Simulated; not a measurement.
# Simulated STM of V monolayer on Au(100), started antiferromagnetic, part 2 of 2

Wanted: filled- and empty-state images of V monolayer on Au(100), started antiferromagnetic.

Plane-wave DFT, PBE, built-in PAW (the session's first sound run).

So far, work function, upper face (eV): step 2 (relaxation) 4.44.

## Step 3: Band densities for the images (continued)

Projected DOS per atom over height of the atomic layer and energy from the Fermi level. Layers: Au2 Au2 Au2 Au2 V2 from below.

Values in states/eV, 22 rows by 5 columns, each cell a mean:
```
0.11 0.09 0.12 0.11 0.28
0.16 0.14 0.12 0.10 0.38
0.34 0.27 0.27 0.20 0.78
0.29 0.22 0.24 0.18 1.55
0.16 0.19 0.17 0.24 4.71
0.16 0.19 0.20 0.20 2.28
0.15 0.14 0.13 0.17 0.92
0.27 0.30 0.19 0.23 1.63
0.24 0.26 0.15 0.19 0.92
0.26 0.24 0.29 0.28 2.53
0.25 0.25 0.20 0.29 3.69
0.26 0.26 0.29 0.46 3.02
0.47 0.34 0.38 0.47 0.91
0.72 0.56 0.55 0.28 0.29
2.86 2.52 1.58 0.45 0.20
2.86 2.54 1.74 0.66 0.19
3.21 1.94 2.77 0.91 0.21
2.85 1.41 2.83 1.46 0.29
2.62 1.44 1.87 2.01 0.23
2.44 2.07 2.73 3.33 0.38
2.12 2.25 2.40 2.62 0.20
1.29 1.97 1.77 2.80 0.22
```
Columns: height of the atomic layer (Å) from 8.5 to 16.7 (not evenly spaced); rows upwards: energy from the Fermi level (eV) from -4.97 to 3.92.

Spin density in the ca plane at fractional y = 0.000, with atoms of Au and V within 0.2 Å of it.

Ten even steps from '0' (0.0 e/Å³) to '9' (2.1 e/Å³), each cell a mean:
```
00000000000000000000000376200000000000000000
00000000000000000000000011000000000000000000
00000000000000000000000000000000000000000000
00000000000000000000000000000000000000000000
00000000000000000000000000000000000000000000
00000000000000000000000000000000000000000000
00000000000000000000000000000000000000000000
00000000000000000000000000000000000000000000
00000000000000000000000000000000000000000000
00000000000000000000000133100000000000000000
00000000000000000000001499410000000000000000
```
Columns run along c (16.0 Å, from fractional 0.31 to 0.95 of the cell), rows up along a (4.1 Å). Atoms in or near the plane, at fractional coordinates: Au at (0.34, 0.00), Au at (0.42, 0.50), Au at (0.50, 0.00), Au at (0.59, 0.50), V at (0.67, 0.00).

Band density in the ca plane at fractional y = 0.000, with atoms of Au and V within 0.2 Å of it.

Ten steps, logarithmic in the rise over the least value, from '0' (0.00 Å⁻³) to '9' (0.35 Å⁻³), each cell a mean:
```
11210000000122211000135898753210000000000000
11100000000011110000123465543210000000000000
00000000000000000011111223322110000000000000
00000011100000000122211111221100000000000000
00000112110000000133321011111100000000000000
00000112211000000233321011111100000000000000
00000111110000000122321111221100000000000000
00000000000000000011111122222110000000000000
11100000000000000000012344332110000000000000
11110000000011111000124677653210000000000000
12320000000123321000136999864210000000000000
```
Columns run along c (16.0 Å, from fractional 0.31 to 0.95 of the cell), rows up along a (4.1 Å). Atoms in or near the plane, at fractional coordinates: Au at (0.34, 0.00), Au at (0.42, 0.50), Au at (0.50, 0.00), Au at (0.59, 0.50), V at (0.67, 0.00).

Band density in the ca plane at fractional y = 0.000, with atoms of Au and V within 0.2 Å of it.

Ten steps, logarithmic in the rise over the least value, from '0' (0.0 Å⁻³) to '9' (1.6 Å⁻³), each cell a mean:
```
11210000000122210000125798753110000000000000
11100000000011110000113465432100000000000000
00000000000000000011111233322100000000000000
00000011110000000112210112221100000000000000
00000122210000001233321011221100000000000000
00000123211000001233431011221100000000000000
00000112210000000122220012221100000000000000
00000001100000000111111122222100000000000000
11100000000011100000012344332100000000000000
11110000000112210000124677643110000000000000
12210000000123210000136899853110000000000000
```
Columns run along c (16.0 Å, from fractional 0.31 to 0.95 of the cell), rows up along a (4.1 Å). Atoms in or near the plane, at fractional coordinates: Au at (0.34, 0.00), Au at (0.42, 0.50), Au at (0.50, 0.00), Au at (0.59, 0.50), V at (0.67, 0.00).

By hand: a state at energy E under a flat barrier decays with κ = 0.512 √(barrier in eV) Å⁻¹. For the window at +0.1 V the mean barrier is 4.51 − (+0.05) = 4.46 eV, so κ = 1.08 Å⁻¹ for states at the zone centre; the fit gives 1.05 Å⁻¹. It is smaller, as where the barrier has not reached its full height so near the surface.

Over the biases and setpoints the corrugation runs from 0.0084 to 0.055 Å.

## Step 4: The same run with other settings

A run with a changed input: it repeats the earlier run that gave the images with kpoints.mp_grid.grid from [14, 14, 1] to [4, 4, 1]; its output block differs too.

Contents of input.yaml:

```yaml
crystal:
  lattice:
    - [4.08, 0.0, 0.0]
    - [0.0, 4.08, 0.0]
    - [0.0, 0.0, 25.16]
  atoms:
    - { symbol: Au, position: [0.0, 0.0, 0.3378378378] }
    - { symbol: Au, position: [0.5, 0.5, 0.3378378378] }
    - { symbol: Au, position: [0.0, 0.5, 0.4189189189] }
    - { symbol: Au, position: [0.5, 0.0, 0.4189189189] }
    - { symbol: Au, position: [0.0, 0.0, 0.5039775707] }
    - { symbol: Au, position: [0.5, 0.5, 0.5039775637] }
    - { symbol: Au, position: [0.0, 0.5, 0.5913351108] }
    - { symbol: Au, position: [0.5, 0.0, 0.5913351108] }
    - { symbol: V, position: [0.0, 0.0, 0.665451687], spin: 3.0 }
    - { symbol: V, position: [0.5, 0.5, 0.665451644], spin: -3.0 }
magnetization:
  spin_polarized: true
kpoints:
  mp_grid: { grid: [4, 4, 1] }
hamiltonian:
  xc: pbe
scf:
  occupations: { method: fermi_dirac, width: 0.05 }
  convergence: { dr2_threshold: 1.0e-09 }
  n_extra_bands: 22
efield:
  axis: 3
  dipole_correction: true
  ramp_position: 0.97
  ramp_width: 0.06
output:
  band_densities: [{ e_range: [-0.5, 0] }, { e_range: [0, 0.5] }]
  write_potential: true
  write_density: true
  volumetric_format: npy
```

On the command line:

```
dft run input.yaml --threads 4 --pin off --max-ram 6144MiB --backend cpu --events-out ev --progress --plain --runs-dir out
```

Wall time 2 min (4 threads of Arm Neoverse V1, shared host); peak memory 1.8 GiB; 7.7 min of CPU time.

| quantity | this run | earlier run | difference |
| --- | --- | --- | --- |
| work function, upper face (eV) | 4.471 | 4.507 | -0.036 |
| work function, lower face (eV) | 5.144 | 5.044 | 0.10 |
| dipole along the normal (e·Å) | 0.06194 | 0.04943 | 0.013 |
| decay constant at -0.5 V (Å⁻¹) | 1.072 | 1.101 | -0.030 |
| corrugation at -0.5 V, setpoint from 3.5 Å (Å) | 0.006171 | 0.008382 | -0.0022 |
| corrugation at -0.5 V, setpoint from 3.5 Å, polarised tip (Å) | 0.08156 | 0.09507 | -0.014 |
| decay constant at +0.5 V (Å⁻¹) | 1.088 | 1.050 | 0.038 |
| corrugation at +0.5 V, setpoint from 3.5 Å (Å) | 0.001914 | 0.01863 | -0.017 |

What moves beyond 0.01 in its unit (for the dipole 0.5 % and 5e-5 e·Å, for corrugations under 0.1 Å a tenth of their size): dipole along the normal (+0.0125 e·Å), work function, lower face (+0.1 eV), corrugation at +0.5 V, setpoint from 3.5 Å (-0.0167 Å), decay constant at +0.5 V (+0.0376 Å⁻¹) and work function, upper face (-0.0358 eV), among others.

The change shows in the results, which are not taken further.

## Step 5: The same run with other settings: efield.ramp_width = 0.04

Another changed input: it repeats the earlier run that gave the images with efield.ramp_width from 0.06 to 0.04; its output block differs too.

Edit input.yaml of step 4 so:

```diff
@@ -19,3 +19,3 @@
 kpoints:
-  mp_grid: { grid: [4, 4, 1] }
+  mp_grid: { grid: [14, 14, 1] }
 hamiltonian:
@@ -30,3 +30,3 @@
   ramp_position: 0.97
-  ramp_width: 0.06
+  ramp_width: 0.04
 output:
```

The job ended after 4.5 min (4 threads; peak memory 3.6 GiB).

Tip height over the top atom over a1 and a2. Constant current at the density 3.699e-04 e/Å^3, sample bias -0.5 V.

Values in Å, 12 rows by 16 columns, each cell a mean:
```
3.4966 3.4971 3.4980 3.4991 3.5002 3.5016 3.5028 3.5038 3.5038 3.5035 3.5023 3.5009 3.4998 3.4984 3.4975 3.4968
3.4978 3.4980 3.4986 3.4991 3.4999 3.5009 3.5017 3.5024 3.5026 3.5021 3.5014 3.5005 3.4994 3.4989 3.4984 3.4978
3.4996 3.4996 3.4993 3.4991 3.4994 3.4999 3.5003 3.5004 3.5004 3.5004 3.5001 3.4997 3.4991 3.4992 3.4994 3.4996
3.5012 3.5010 3.5007 3.5000 3.4992 3.4990 3.4991 3.4988 3.4988 3.4990 3.4990 3.4990 3.4996 3.5003 3.5008 3.5012
3.5032 3.5027 3.5018 3.5008 3.4996 3.4988 3.4979 3.4974 3.4974 3.4976 3.4982 3.4991 3.5001 3.5012 3.5024 3.5030
3.5040 3.5036 3.5026 3.5009 3.4998 3.4983 3.4974 3.4966 3.4962 3.4969 3.4979 3.4991 3.5002 3.5018 3.5030 3.5040
3.5038 3.5035 3.5023 3.5009 3.4998 3.4984 3.4975 3.4968 3.4966 3.4971 3.4980 3.4991 3.5002 3.5016 3.5028 3.5038
3.5026 3.5021 3.5014 3.5005 3.4994 3.4989 3.4984 3.4978 3.4978 3.4980 3.4986 3.4991 3.4999 3.5009 3.5017 3.5024
3.5004 3.5004 3.5001 3.4997 3.4991 3.4992 3.4994 3.4996 3.4996 3.4996 3.4993 3.4991 3.4994 3.4999 3.5003 3.5004
3.4988 3.4990 3.4990 3.4990 3.4996 3.5003 3.5008 3.5012 3.5012 3.5010 3.5007 3.5000 3.4992 3.4990 3.4991 3.4988
3.4974 3.4976 3.4982 3.4991 3.5001 3.5012 3.5024 3.5030 3.5032 3.5027 3.5018 3.5008 3.4996 3.4988 3.4979 3.4974
3.4962 3.4969 3.4979 3.4991 3.5002 3.5018 3.5030 3.5040 3.5040 3.5036 3.5026 3.5009 3.4998 3.4983 3.4974 3.4966
```
Columns: a1 from 0 to 0.967; rows upwards: a2 from 0 to 0.967.

Tip height over the top atom over a1 and a2. Constant current at the density 3.699e-04 e/Å^3, sample bias -0.5 V, tip polarisation 0.4 along the up spin.

Ten even steps from '0' (3.445 Å) to '9' (3.540 Å), each cell a mean:
```
999999887776666666667778899999
999998887766665556666778889999
999988877666555555566677888999
888887776655444444455667778888
888877665554443334445556677888
777776655443333233334455667777
777666554332222222223345566677
666665543322111111122334556666
666655443221100000112234455666
666554433211000000011233445566
666554432211000000011223445566
666554433211000000011233445566
666655433221100000112233455666
666655443322111111122334455666
777666544332221112223344566677
777776655433322222333455667777
888777665544433333444556677788
888887766655444444455666778888
999888777665555555556677788899
999998877766655555666777889999
999999887776666666667778899999
999999887776666666667778899999
```
Columns: a1 from 0 to 0.967; rows upwards: a2 from 0 to 0.967.

Tip height over the top atom over a1 and a2. Constant current at the density 2.181e-04 e/Å^3, sample bias +0.5 V.

Ten even steps from '_' (3.489 Å) to '@' (3.507 Å), each cell a mean:
```
@@@@@@@@@@%%##**++==--::..__________..::--==++**##%%@@@@@@@@
@@@@@@@@@@%%##**++==----....______....----==++**##%%@@@@@@@@
@@@@@@%%%%%%##****++==----::::::::::----==++****##%%%%%%@@@@
%%%%%%%%%%####****++++====----------====++++****####%%%%%%%%
##########**********++++++++++++++++++++++**********########
++++++**************************************************++++
------====++++****##########%%%%%%##########****++++====----
::::::--====++****##%%%%%%@@@@@@@@@@%%%%%%##****++====--::::
......::----==++**##%%%%@@@@@@@@@@@@@@%%%%##**++==----::....
______..::--==++**##%%@@@@@@@@@@@@@@@@@@%%##**++==--::..____
______..::--==++**##%%@@@@@@@@@@@@@@@@@@%%##**++==--::..____
______..::--==++**##%%@@@@@@@@@@@@@@@@@@%%##**++==--::..____
____....----==++**##%%@@@@@@@@@@@@@@@@@@%%##**++==----....__
::::::----==++****##%%%%%%@@@@@@@@@@%%%%%%##****++==----::::
------====++++****####%%%%%%%%%%%%%%%%%%####****++++====----
++++++++++++**********##################**********++++++++++
**************************++++++++++************************
%%%%##########****++++====----------====++++****##########%%
@@@@@@%%%%%%##****++====--::::::::::--====++****##%%%%%%@@@@
@@@@@@@@%%%%##**++==----::..........::----==++**##%%%%@@@@@@
@@@@@@@@@@%%##**++==--::..__________..::--==++**##%%@@@@@@@@
@@@@@@@@@@%%##**++==--::..__________..::--==++**##%%@@@@@@@@
```
Columns: a1 from 0 to 0.967; rows upwards: a2 from 0 to 0.967.

Tip height over the top atom over a1 and a2. Constant current at the density 2.181e-04 e/Å^3, sample bias +0.5 V, tip polarisation 0.4 along the up spin.

Ten even steps from '_' (3.44 Å) to '@' (3.56 Å), each cell a mean:
```
@@@@@@@@@@%%%%##****++++====------====++++****##%%%%@@@@@@@@
@@@@@@@@%%%%####****++======------======++****####%%%%@@@@@@
@@@@@@%%%%####****++++====----------====++++****####%%%%@@@@
%%%%%%%%####****++++====--------------====++++****####%%%%%%
##########****++++====----::::::::::----====++++****########
**********++++====----::::::::::::::::::----====++++********
****++++++++====----::::..............::::----====++++++++**
++++++======------::::........__........::::------======++++
==========----::::::....______________....::::::----========
======------::::::....__________________....::::::------====
------------::::::....__________________....::::::----------
====--------::::::....__________________....::::::--------==
========------::::::....______________....::::::------======
++++========----::::::....__________....::::::----========++
++++++++++======----::::..............::::----======++++++++
********++++++====----::::::......::::::----====++++++******
########****++++====----::::::::::::::----====++++****######
%%%%%%######****++++==------::::::------==++++****######%%%%
@@@@%%%%%%####****++====--------------====++****####%%%%%%@@
@@@@@@@@%%%%####**++++====----------====++++**####%%%%@@@@@@
@@@@@@@@@@%%%%##****++++====------====++++****##%%%%@@@@@@@@
@@@@@@@@@@%%%%##****++++======--======++++****##%%%%@@@@@@@@
```
Columns: a1 from 0 to 0.967; rows upwards: a2 from 0 to 0.967.

Site moment by atom:

| atom | site moment (μB) |
| --- | --- |
| Au1 | -0.01 |
| Au2 | 0.01 |
| Au3 | 0.00 |
| Au4 | 0.00 |
| Au5 | -0.02 |
| Au6 | 0.02 |
| Au7 | 0.00 |
| Au8 | 0.00 |
| V9 | 2.08 |
| V10 | -2.08 |

| quantity | this run | earlier run | difference |
| --- | --- | --- | --- |
| work function, upper face (eV) | 4.507 | 4.507 | 4.8e-5 |
| work function, lower face (eV) | 5.044 | 5.044 | -2.6e-5 |
| dipole along the normal (e·Å) | 0.04943 | 0.04943 | -5.2e-6 |
| decay constant at -0.5 V (Å⁻¹) | 1.101 | 1.101 | 5.3e-7 |
| corrugation at -0.5 V, setpoint from 3.5 Å (Å) | 0.008383 | 0.008382 | 3.5e-7 |
| corrugation at -0.5 V, setpoint from 3.5 Å, polarised tip (Å) | 0.09507 | 0.09507 | -3.4e-7 |
| decay constant at +0.5 V (Å⁻¹) | 1.050 | 1.050 | 2.1e-6 |
| corrugation at +0.5 V, setpoint from 3.5 Å (Å) | 0.01863 | 0.01863 | -1.1e-6 |

Nothing in the table moves by 0.01 in its unit (for the dipole 0.5 % and 5e-5 e·Å). The run took 18 SCF cycles against 17.

## Step 6: Results

```
work function                                                         : 4.51 eV
filled states, sample bias -0.1 V, setpoint the mean density at 3.5 Å : corrugation 0.035 Å, highest over V
filled states, sample bias -0.5 V, setpoint the mean density at 3.5 Å : corrugation 0.0084 Å, too flat to name a site
filled states, sample bias -1 V, setpoint the mean density at 3.5 Å   : corrugation 0.029 Å, highest over Au
empty states, sample bias +0.1 V, setpoint the mean density at 3.5 Å  : corrugation 0.034 Å, highest over V
empty states, sample bias +0.5 V, setpoint the mean density at 3.5 Å  : corrugation 0.019 Å, highest over V
empty states, sample bias +1 V, setpoint the mean density at 3.5 Å    : corrugation 0.055 Å, highest over V
```

What this shows: The bright spots lie over V or, by bias and height, over Au in the filled states and over V in the empty states, with corrugations from 0.0084 to 0.055 Å. Between 3 and 5 Å the density falls as exp(−2κz) with κ from 1.05 to 1.13 Å⁻¹, so the current drops by a factor of 8.2 to 9.6 per ångström. A spin-polarised tip changes the corrugation; over all biases run the largest change is from 0.055 to 0.20 Å. Atoms of opposite moment, alike to a plain tip, then look different. Windows of 0.1 eV or less hold few states of the mesh, so their images are sensitive to sampling. The Tersoff-Hamann model takes an s-wave tip and leaves out forces between tip and sample. The in-plane cell was held at the value typed in, not relaxed. The magnetic order is the one reached from the typed start; other orders were not compared. Spin-orbit coupling is left out, which matters for the bands of elements this heavy.

[Logs are printed without paths, hosts, clocks, repeated set-up lines and the standing remarks that a program may print on its own settings, such as how far it seeks lower states.]

[Hosts, paths, dates, database ids (printed as entryN), source tags and the programs' standing remarks are cut or masked in the printed files.]
